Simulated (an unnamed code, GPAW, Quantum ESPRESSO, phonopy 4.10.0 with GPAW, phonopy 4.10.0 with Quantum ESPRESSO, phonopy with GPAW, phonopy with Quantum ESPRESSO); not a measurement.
# CsH3Pb (Pm-3m): frozen phonons in the unit cell

Aim: the zone-centre modes of CsH3Pb (Pm-3m) from the forces on displaced atoms, in more than one program.

Calculated with Quantum ESPRESSO 7.5; DFT PBE, scalar-relativistic, plane waves, JTH PAW pseudopotentials (first level).

Report form: the programs' logs are mostly left out.

The structure was built from a prototype and need not be the compound's stable phase.

## (1) The structure

The structure is cubic, space group Pm-3m (No. 221). Conventional cell: a = 5.025 Å, b = 5.025 Å, c = 5.025 Å, α = 90.00°, β = 90.00°, γ = 90.00°. Nearest to Cs lie 12 H at 3.55 Å. Nearest to Pb lie 6 H at 2.51 Å. Nearest to H lie 2 Pb at 2.51 Å and 8 H at 3.55 Å and 4 Cs at 3.55 Å. Farther neighbours are not listed.

## (2) A first look

A cheap run with smearing and empty bands tells whether the crystal has a gap, which sets the smearing width and the k meshes later on.

This step: DFT PBE, scalar-relativistic, plane waves, PAW; PAW set soft_1 (unnamed code).

input.yaml

```yaml
crystal:
  lattice:
    - [5.0246, 0.0, 0.0]
    - [0.0, 5.0246, 0.0]
    - [0.0, 0.0, 5.0246]
  atoms:
    - { symbol: Cs, position: [0.0, 0.0, 0.0] }
    - { symbol: Pb, position: [0.5, 0.5, 0.5] }
    - { symbol: H, position: [0.5, 0.5, 0.0] }
    - { symbol: H, position: [0.5, 0.0, 0.5] }
    - { symbol: H, position: [0.0, 0.5, 0.5] }
kpoints:
  mp_grid: { grid: [4, 4, 4] }
hamiltonian:
  xc: pbe
  pseudopotentials: { kind: paw, paw: { folder: soft_1 } }
scf:
  occupations: { method: gaussian, width: 0.1 }
output:
  forces: true
  stress: true
  eigenvalues: true
```

Run with:

```
$ dft run input.yaml --threads 4 --pin off --max-ram 9216MiB --backend cpu --events-out ev --progress --plain --runs-dir out
```

Wall time 0.75 s (4 threads of Arm Neoverse V1, shared host); peak memory 0.38 GiB; 2.5 s of CPU time.

Worked out from the results:

```yaml
pressure: -2.646 GPa
gap_on_the_k_mesh: 0.9471 eV
volume_per_atom: 25.37 Å³
```

A gap of 0.95 eV opens on this mesh, so the crystal is taken as an insulator; the start stands at -2.6 GPa.

## (3) Relaxing the cell, Quantum ESPRESSO PBE

A level has its own equilibrium cell, which is sought here; levels that aren't relaxed below take the first one's cell. Plane waves with JTH PAW potentials: the basis doesn't move with the atoms and converges with the cutoff.

This step: DFT PBE, scalar-relativistic, plane waves, JTH PAW pseudopotentials (Quantum ESPRESSO 7.5).

relax.py

```python
import os
import numpy as np
from ase.io import read, write
from ase.calculators.espresso import Espresso, EspressoProfile
from ase.constraints import FixSymmetry
from ase.optimize import BFGS
from ase.filters import FrechetCellFilter

def calculator(label):
    return Espresso(profile=EspressoProfile(command='mpirun -n 4 pw.x -nk 4', pseudo_dir=os.path.abspath('pseudo')), directory=label,
                    pseudopotentials={'Cs': 'Cs.upf', 'Pb': 'Pb.upf', 'H': 'H.upf'}, kpts=(6, 6, 6),
                    input_data=dict(ecutwfc=54.0, ecutrho=270.0, occupations='smearing', smearing='gaussian', degauss=0.002, conv_thr=1e-10,
                                    mixing_beta=0.7, electron_maxstep=200, tprnfor=True, tstress=True, disk_io='none'))

atoms = read('POSCAR')
atoms.set_constraint(FixSymmetry(atoms, symprec=1e-3))
atoms.calc = calculator('relax')
opt = BFGS(FrechetCellFilter(atoms), trajectory='relax.traj')
if not opt.run(fmax=0.002, steps=80):
    raise RuntimeError('relaxation not converged')
print('cell', atoms.cell.cellpar().round(4), 'volume per atom', round(atoms.get_volume() / len(atoms), 4))
```

POSCAR

```
Cs Pb H 
 1.0000000000000000
     5.0246000000000004    0.0000000000000000    0.0000000000000000
     0.0000000000000000    5.0246000000000004    0.0000000000000000
     0.0000000000000000    0.0000000000000000    5.0246000000000004
 Cs  Pb  H  
   1   1   3
Direct
  0.0000000000000000  0.0000000000000000  0.0000000000000000
  0.5000000000000000  0.5000000000000000  0.5000000000000000
  0.5000000000000000  0.5000000000000000  0.0000000000000000
  0.5000000000000000  0.0000000000000000  0.5000000000000000
  0.0000000000000000  0.5000000000000000  0.5000000000000000
```

Run with:

```
$ python relax.py
```

Step by step:

```csv
step,energy less that of the first step (eV),volume (Å³)
1,0.0000,126.85
2,-0.0095,126.33
3,-0.2043,112.04
4,-0.2295,103.04
5,-0.2325,104.61
6,-0.2326,104.50
```

```csv
"conventional cell, symmetrised",before,after,change
a (Å),5.025,4.710,-6.3 %
b (Å),5.025,4.710,-6.3 %
c (Å),5.025,4.710,-6.3 %
volume (Å³/atom),25.37,20.90,-17.6 %
```

Final coordinates:

```
Cs Pb H
1.0
     4.71017    0.00000    0.00000
     0.00000    4.71017    0.00000
     0.00000    0.00000    4.71017
Cs Pb H
1 1 3
Direct
  0.00000 0.00000 0.00000
  0.50000 0.50000 0.50000
  0.50000 0.50000 0.00000
  0.50000 0.00000 0.50000
  0.00000 0.50000 0.50000
```

Numbers from this step:

* volume per atom: 20.90 Å³

The cutoff is raised for this step, since the stress converges more slowly than the forces and a low one would shrink the cell.

## (4) Displaced cells, Quantum ESPRESSO PBE (own cell)

At the zone centre all cells move alike, so single atoms of the unit cell are moved, by 0.02 Å along the few directions that symmetry leaves unlike.

forces.py

```python
import os
import numpy as np
from ase.io import read, write
from ase.calculators.espresso import Espresso, EspressoProfile
from glob import glob

def calculator(label):
    return Espresso(profile=EspressoProfile(command='mpirun -n 4 pw.x -nk 4', pseudo_dir=os.path.abspath('pseudo')), directory=label,
                    pseudopotentials={'Cs': 'Cs.upf', 'Pb': 'Pb.upf', 'H': 'H.upf'}, kpts=(6, 6, 6),
                    input_data=dict(ecutwfc=40.0, ecutrho=200.0, occupations='smearing', smearing='gaussian', degauss=0.002, conv_thr=1e-10,
                                    mixing_beta=0.7, electron_maxstep=200, tprnfor=True, tstress=False, disk_io='none'))

forces = []
for name in sorted(glob('POSCAR-*')):
    atoms = read(name, format='vasp')
    atoms.calc = calculator(name.replace('POSCAR', 'disp'))
    forces.append(atoms.get_forces())
    print(name, 'energy', round(atoms.get_potential_energy(), 6), 'eV  largest force', round(float(abs(forces[-1]).max()), 5), 'eV/A', flush=True)
np.save('forces.npy', np.array(forces))
```

POSCAR

```
Cs Pb H 
 1.0000000000000000
     4.7101686000000011    0.0000000000000000    0.0000000000000000
     0.0000000000000000    4.7101686000000011    0.0000000000000000
     0.0000000000000000    0.0000000000000000    4.7101686000000011
 Cs  Pb  H  
   1   1   3
Direct
  0.0000000000000000  0.0000000000000000  0.0000000000000000
  0.4999999999999999  0.4999999999999999  0.4999999999999999
  0.4999999999999999  0.4999999999999999  0.0000000000000000
  0.4999999999999999  0.0000000000000000  0.4999999999999999
  0.0000000000000000  0.4999999999999999  0.4999999999999999
```

displace.py

```python
import phonopy
from phonopy.interface.calculator import read_crystal_structure, write_supercells_with_displacements

cell, info = read_crystal_structure('POSCAR', interface_mode='vasp')
ph = phonopy.Phonopy(cell, supercell_matrix=[1, 1, 1], primitive_matrix='P')
ph.generate_displacements(distance=0.02)
write_supercells_with_displacements('vasp', ph.supercell, ph.supercells_with_displacements)
ph.save('phonopy_disp.yaml')
print(len(ph.supercells_with_displacements), 'displaced supercells of', len(ph.supercell), 'atoms')
```

Run with:

```
$ python displace.py
$ python forces.py
```

The largest force components lie between 0.022 and 0.057 eV/Å. The forces are taken at 40 Ry, well under the cutoff of the relaxation, so they carry a larger basis error.

## (5) Force constants by phonopy, Quantum ESPRESSO PBE (own cell)

Forces over shifts give the constants, symmetry fills in the rest, and the drift of the forces is removed so that the acoustic modes vanish at Γ.

phonons.py

```python
import numpy as np
import phonopy

ph = phonopy.load('phonopy_disp.yaml', produce_fc=False, is_nac=False)
f = np.load('forces.npy')
ph.forces = f - f.mean(axis=1, keepdims=True)
ph.produce_force_constants()
ph.symmetrize_force_constants()
ph.run_qpoints([[0, 0, 0]])
print('THz', np.round(ph.qpoints.frequencies[0], 3))
ph.set_irreps([0, 0, 0], degeneracy_tolerance=0.05)
ph.show_irreps()
```

Run with:

```
$ python phonons.py
```

Numbers from this step:

```
highest optical zone-centre mode (no LO-TO term) : 426.4 cm⁻¹
lowest optical zone-centre mode                  : -1065 cm⁻¹
```

No LO-TO term; unit eigenvectors of the mass-weighted matrix. The modes at Γ (shares of kinetic energy by element, %) (negative means imaginary):

```csv
mode,frequency (cm⁻¹),symmetry,Cs %,Pb %,H %
1,-1064.8,T1u,0,0,100
2,-1064.8,T1u,0,0,100
3,-1064.8,T1u,0,0,100
4,0.0,T1u,39,60,1
5,0.0,T1u,39,60,1
6,0.0,T1u,39,60,1
7,58.3,T1u,61,39,0
8,58.3,T1u,61,39,0
9,58.3,T1u,61,39,0
10,345.8,T2u,0,0,100
11,345.8,T2u,0,0,100
12,345.8,T2u,0,0,100
13,426.4,T1u,0,1,99
14,426.4,T1u,0,1,99
15,426.4,T1u,0,1,99
```

Displacements in mode 3 (-1064.8 cm⁻¹), the largest set to 1:
```
Cs1  0.00  0.00  0.00
Pb2  0.00  0.00  0.00
H3  -0.13  0.00  0.00
H4  -0.13  0.00  0.00
H5   1.00  0.00  0.00
```

Displacements in mode 7 (58.3 cm⁻¹), the largest set to 1:
```
Cs1  0.00 -0.31  1.00
Pb2  0.00  0.19 -0.64
H3   0.00  0.11 -0.37
H4   0.00  0.11 -0.37
H5   0.00  0.11 -0.37
```

The lowest optical mode at Γ is imaginary, 1065i cm⁻¹.

## (6) The level's own cell, GPAW PBE

A level has its own equilibrium cell, which is sought here; levels that aren't relaxed below take the first one's cell. Plane waves don't move with the atoms and converge with the cutoff; the PAW setups add fixed atomic parts.

This step: DFT PBE, scalar-relativistic, plane waves, GPAW PAW setups (GPAW 26.7.0).

relax.py

```python
import os
import numpy as np
from ase.io import read, write
from gpaw import GPAW, PW, FermiDirac
from ase.constraints import FixSymmetry
from ase.optimize import BFGS
from ase.filters import FrechetCellFilter

def calculator(label):
    return GPAW(mode=PW(850), xc='PBE', kpts={'size': (6, 6, 6), 'gamma': True}, occupations=FermiDirac(0.01),
                convergence={'forces': 1e-4, 'density': 1e-7}, maxiter=200, txt=label + '.txt')

atoms = read('POSCAR')
atoms.set_constraint(FixSymmetry(atoms, symprec=1e-3))
atoms.calc = calculator('relax')
opt = BFGS(FrechetCellFilter(atoms), trajectory='relax.traj')
if not opt.run(fmax=0.002, steps=80):
    raise RuntimeError('relaxation not converged')
print('cell', atoms.cell.cellpar().round(4), 'volume per atom', round(atoms.get_volume() / len(atoms), 4))
```

POSCAR is that of step 4.

Run with:

```
$ mpirun -n 4 gpaw python relax.py
```

Little changed from the start: no atom moved by 0.005 Å and no cell edge by 0.1 %.

Numbers from this step:

* volume per atom: 20.88 Å³

Its volume is 0.1 % below that of the first level. The cutoff is raised for this step, since the stress converges more slowly than the forces and a low one would shrink the cell.

## (7) Forces on displaced atoms, GPAW PBE (own cell)

forces.py

```python
import os
import numpy as np
from ase.io import read, write
from gpaw import GPAW, PW, FermiDirac
from glob import glob
from ase.parallel import parprint, world

def calculator(label):
    return GPAW(mode=PW(650), xc='PBE', kpts={'size': (6, 6, 6), 'gamma': True}, occupations=FermiDirac(0.01),
                convergence={'forces': 1e-4, 'density': 1e-7}, maxiter=200, txt=label + '.txt')

forces = []
for name in sorted(glob('POSCAR-*')):
    atoms = read(name, format='vasp')
    atoms.calc = calculator(name.replace('POSCAR', 'disp'))
    forces.append(atoms.get_forces())
    parprint(name, 'energy', round(atoms.get_potential_energy(), 6), 'eV  largest force', round(float(abs(forces[-1]).max()), 5), 'eV/A', flush=True)
if world.rank == 0:
    np.save('forces.npy', np.array(forces))
```

POSCAR

```
Cs Pb H 
 1.0000000000000000
     4.7088664000000007    0.0000000000000000    0.0000000000000000
     0.0000000000000000    4.7088664000000007    0.0000000000000000
     0.0000000000000000    0.0000000000000000    4.7088664000000007
 Cs  Pb  H  
   1   1   3
Direct
  0.0000000000000000  0.0000000000000000  0.0000000000000000
  0.5000000000000000  0.5000000000000000  0.5000000000000000
  0.5000000000000000  0.5000000000000000  0.0000000000000000
  0.5000000000000000  0.0000000000000000  0.5000000000000000
  0.0000000000000000  0.5000000000000000  0.5000000000000000
```

displace.py is that of step 4.

Run with:

```
$ python displace.py
$ mpirun -n 4 gpaw python forces.py
```

Numbers from this step:

```yaml
net_force_left_over_by_displaced_cell: 0, 3.00e-5, 1.00e-5 eV/Å
```

The largest force components lie between 0.022 and 0.063 eV/Å. The forces are taken at 650 eV, well under the cutoff of the relaxation, so they carry a larger basis error.

## (8) From forces to phonons, GPAW PBE (own cell)

phonons.py is that of step 5.

Run with:

```
$ python phonons.py
```

Worked out from the results:

| Property | Result |
| --- | --- |
| highest optical zone-centre mode (no LO-TO term) | 423.9 cm⁻¹ |
| lowest optical zone-centre mode | -1115 cm⁻¹ |

No LO-TO term; unit eigenvectors of the mass-weighted matrix. The modes at Γ (shares of kinetic energy by element, %) (negative means imaginary):

```csv
mode,frequency (cm⁻¹),symmetry,Cs %,Pb %,H %
1,-1115.1,T1u,0,0,100
2,-1115.1,T1u,0,0,100
3,-1115.1,T1u,0,0,100
4,0.0,T1u,39,60,1
5,0.0,T1u,39,60,1
6,0.0,T1u,39,60,1
7,57.9,T1u,61,39,0
8,57.9,T1u,61,39,0
9,57.9,T1u,61,39,0
10,336.5,T2u,0,0,100
11,336.5,T2u,0,0,100
12,336.5,T2u,0,0,100
13,423.9,T1u,0,1,99
14,423.9,T1u,0,1,99
15,423.9,T1u,0,1,99
```

The highest optical mode goes from 426.4 cm⁻¹ in the first level to 423.9 cm⁻¹, in a cell 0.1 % smaller.

## (9) Side by side: Quantum ESPRESSO PBE JTH PAW 40 (own cell) and GPAW PBE 650 (own cell)

Both runs label their modes, so like is set beside like.

Worked out from the results:

- root-mean-square difference: 25.57 cm⁻¹
- largest difference: 50.23 cm⁻¹

Optical modes, paired by symmetry label. Frequencies side by side, by row:

```csv
q (reciprocal lattice),mode,Quantum ESPRESSO PBE JTH PAW 40 (own cell) (cm⁻¹),GPAW PBE 650 (own cell) (cm⁻¹)
0 0 0,1,-1065,-1115
0 0 0,2,-1065,-1115
0 0 0,3,-1065,-1115
0 0 0,7,58.3,57.88
0 0 0,8,58.3,57.88
0 0 0,9,58.3,57.88
0 0 0,10,345.8,336.5
0 0 0,11,345.8,336.5
0 0 0,12,345.8,336.5
0 0 0,13,426.4,423.9
0 0 0,14,426.4,423.9
0 0 0,15,426.4,423.9
```

The largest difference on the solved modes is 50.2 cm⁻¹, 4.7 % of the first level's largest frequency in size, on a mode that goes from 1065i to 1115i cm⁻¹.

## (10) Displaced cells, GPAW PBE dzp

Atomic orbitals (dzp) on a grid make a smaller and less complete basis than plane waves.

This step: DFT PBE, scalar-relativistic, numerical atomic orbitals (dzp), GPAW PAW setups (GPAW 26.7.0).

Edit forces.py of step 7 so:

```diff
@@ -3,3 +3,3 @@
 from ase.io import read, write
-from gpaw import GPAW, PW, FermiDirac
+from gpaw import GPAW, FermiDirac
 from glob import glob
@@ -8,4 +8,4 @@
 def calculator(label):
-    return GPAW(mode=PW(650), xc='PBE', kpts={'size': (6, 6, 6), 'gamma': True}, occupations=FermiDirac(0.01),
-                convergence={'forces': 1e-4, 'density': 1e-7}, maxiter=200, txt=label + '.txt')
+    return GPAW(mode='lcao', basis='dzp', h=0.14, xc='PBE', kpts={'size': (6, 6, 6), 'gamma': True},
+                occupations=FermiDirac(0.01), convergence={'density': 1e-7}, maxiter=200, txt=label + '.txt')
```

POSCAR

```
Cs Pb H 
 1.0000000000000000
     4.7101686000000011    0.0000000000000000    0.0000000000000000
     0.0000000000000000    4.7101686000000011    0.0000000000000000
     0.0000000000000000    0.0000000000000000    4.7101686000000011
 Cs  Pb  H  
   1   1   3
Direct
  0.0000000000000000  0.0000000000000000  0.0000000000000000
  0.4999999999999999  0.4999999999999999  0.4999999999999999
  0.4999999999999999  0.4999999999999999  0.0000000000000000
  0.4999999999999999  0.0000000000000000  0.4999999999999999
  0.0000000000000000  0.4999999999999999  0.4999999999999999
```

displace.py is that of step 7.

Run with:

```
$ python displace.py
$ mpirun -n 4 gpaw python forces.py
```

Worked out from the results:

| Item | Value |
| --- | --- |
| net force left over, by displaced cell | 0.01042, 0.01494, 0.00856 eV/Å |

The largest force components lie between 0.034 and 0.065 eV/Å. The forces don't sum to zero: up to 0.015 eV/Å is left over, a ripple of the grid that the frequencies inherit.

## (11) Force constants by phonopy, GPAW PBE dzp

phonons.py is that of step 8.

Run with:

```
$ python phonons.py
```

Numbers from this step:

| Property | Result |
| --- | --- |
| highest optical zone-centre mode (no LO-TO term) | 373.5 cm⁻¹ |
| lowest optical zone-centre mode | -1136 cm⁻¹ |

No LO-TO term; unit eigenvectors of the mass-weighted matrix. The modes at Γ (shares of kinetic energy by element, %) (negative means imaginary):

```csv
mode,frequency (cm⁻¹),symmetry,Cs %,Pb %,H %
1,-1135.7,T1u,0,0,100
2,-1135.7,T1u,0,0,100
3,-1135.7,T1u,0,0,100
4,-175.0,T2u,0,0,100
5,-175.0,T2u,0,0,100
6,-175.0,T2u,0,0,100
7,0.0,T1u,39,60,1
8,0.0,T1u,39,60,1
9,0.0,T1u,39,60,1
10,64.3,T1u,61,39,0
11,64.3,T1u,61,39,0
12,64.3,T1u,61,39,0
13,373.5,T1u,0,0,99
14,373.5,T1u,0,0,99
15,373.5,T1u,0,0,99
```

Displacements in mode 2 (-1135.7 cm⁻¹), the largest set to 1:
```
Cs1  0.00  0.00  0.00
Pb2  0.00  0.00  0.00
H3  -0.16  0.00  0.00
H4  -0.16  0.00  0.00
H5   1.00  0.00  0.00
```

Displacements in mode 4 (-175.0 cm⁻¹), the largest set to 1:
```
Cs1  0.00  0.00  0.00
Pb2  0.00  0.00  0.00
H3   1.00  0.13  0.00
H4  -1.00  0.00  0.01
H5   0.00 -0.13 -0.01
```

The highest optical mode goes from 426 cm⁻¹ in the first level to 373 cm⁻¹ in the same cell.

## (12) Side by side: Quantum ESPRESSO PBE JTH PAW 40 (own cell) and GPAW PBE dzp

Worked out from the results:

```yaml
root_mean_square_difference: 264.1 cm⁻¹
largest_difference: 520.7 cm⁻¹
```

Optical modes, paired by symmetry label. Frequencies side by side, by row:

```csv
q (reciprocal lattice),mode,Quantum ESPRESSO PBE JTH PAW 40 (own cell) (cm⁻¹),GPAW PBE dzp (cm⁻¹)
0 0 0,1,-1065,-1136
0 0 0,2,-1065,-1136
0 0 0,3,-1065,-1136
0 0 0,7,58.3,64.28
0 0 0,8,58.3,64.28
0 0 0,9,58.3,64.28
0 0 0,10,345.8,-175
0 0 0,11,345.8,-175
0 0 0,12,345.8,-175
0 0 0,13,426.4,373.5
0 0 0,14,426.4,373.5
0 0 0,15,426.4,373.5
```

The largest difference on the solved modes is 520.7 cm⁻¹, 49 % of the first level's largest frequency in size, on a mode that goes from 346 to 175i cm⁻¹.

## (13) The ladder

Results are set side by side.

Optical modes at the zone centre, no LO-TO term. Levels:

```csv
level,volume (Å³/atom),highest (cm⁻¹),median (cm⁻¹),lowest optical (cm⁻¹),imaginary modes
Quantum ESPRESSO PBE JTH PAW 40 (own cell),20.9,426.4,202,-1065,3
GPAW PBE 650 (own cell),20.88,423.9,197.2,-1115,3
GPAW PBE dzp,20.9,373.5,-55.3,-1136,6
```

The highest mode spans 373.5 to 426.4 cm⁻¹ over the rows.

## (14) Outcome

* space group after relaxation: Pm-3m
* highest and lowest optical mode, Quantum ESPRESSO PBE JTH PAW 40 (own cell): 426 and -1065 cm⁻¹
* highest and lowest optical mode, GPAW PBE 650 (own cell): 424 and -1115 cm⁻¹
* highest and lowest optical mode, GPAW PBE dzp: 374 and -1136 cm⁻¹
* highest optical zone-centre mode (no LO-TO term) (first level): 426.4 cm⁻¹

In words: With Quantum ESPRESSO PBE the optical modes of CsH3Pb at the zone centre run from 1065i to 426 cm⁻¹, so the structure is a saddle point at this level. Without the LO-TO term the highest polar mode is the transverse one. In the first level's cell, GPAW PBE dzp misses Quantum ESPRESSO PBE JTH PAW 40 by 25 % of its largest frequency in size (root mean square). Each in its own relaxed cell, GPAW PBE 650 misses Quantum ESPRESSO PBE JTH PAW 40 by 2.4 % of its largest frequency in size (root mean square). GPAW PBE 650 (own cell) and GPAW PBE dzp stand 24 % apart by the same measure. Imaginary modes count as negative numbers here; near zero a small change of the force constants moves a frequency far, so these shares overstate differences in soft modes and another measure could rank the levels otherwise. The forces of GPAW PBE dzp don't sum to zero, a ripple of the grid, which takes part in the differences above. Every level has imaginary modes at the zone centre, so this structure is a saddle point. No LO-TO term was added to the displaced-cell results, so polar modes near Γ lack their splitting. These are harmonic frequencies at zero temperature: anharmonic shifts and linewidths and thermal expansion are left out. Spin-orbit coupling is left out, which can matter for the heavy elements here. The structure is a hypothetical one, built on a prototype.

[Host names and launcher messages were left out of these logs when they were recorded.]

[Logs are printed without paths, hosts, clocks, repeated set-up lines and the standing remarks that a program may print on its own settings, such as how far it seeks lower states.]

[Hosts, paths, dates, database ids (printed as entryN), source tags and the programs' standing remarks are cut or masked in the printed files.]
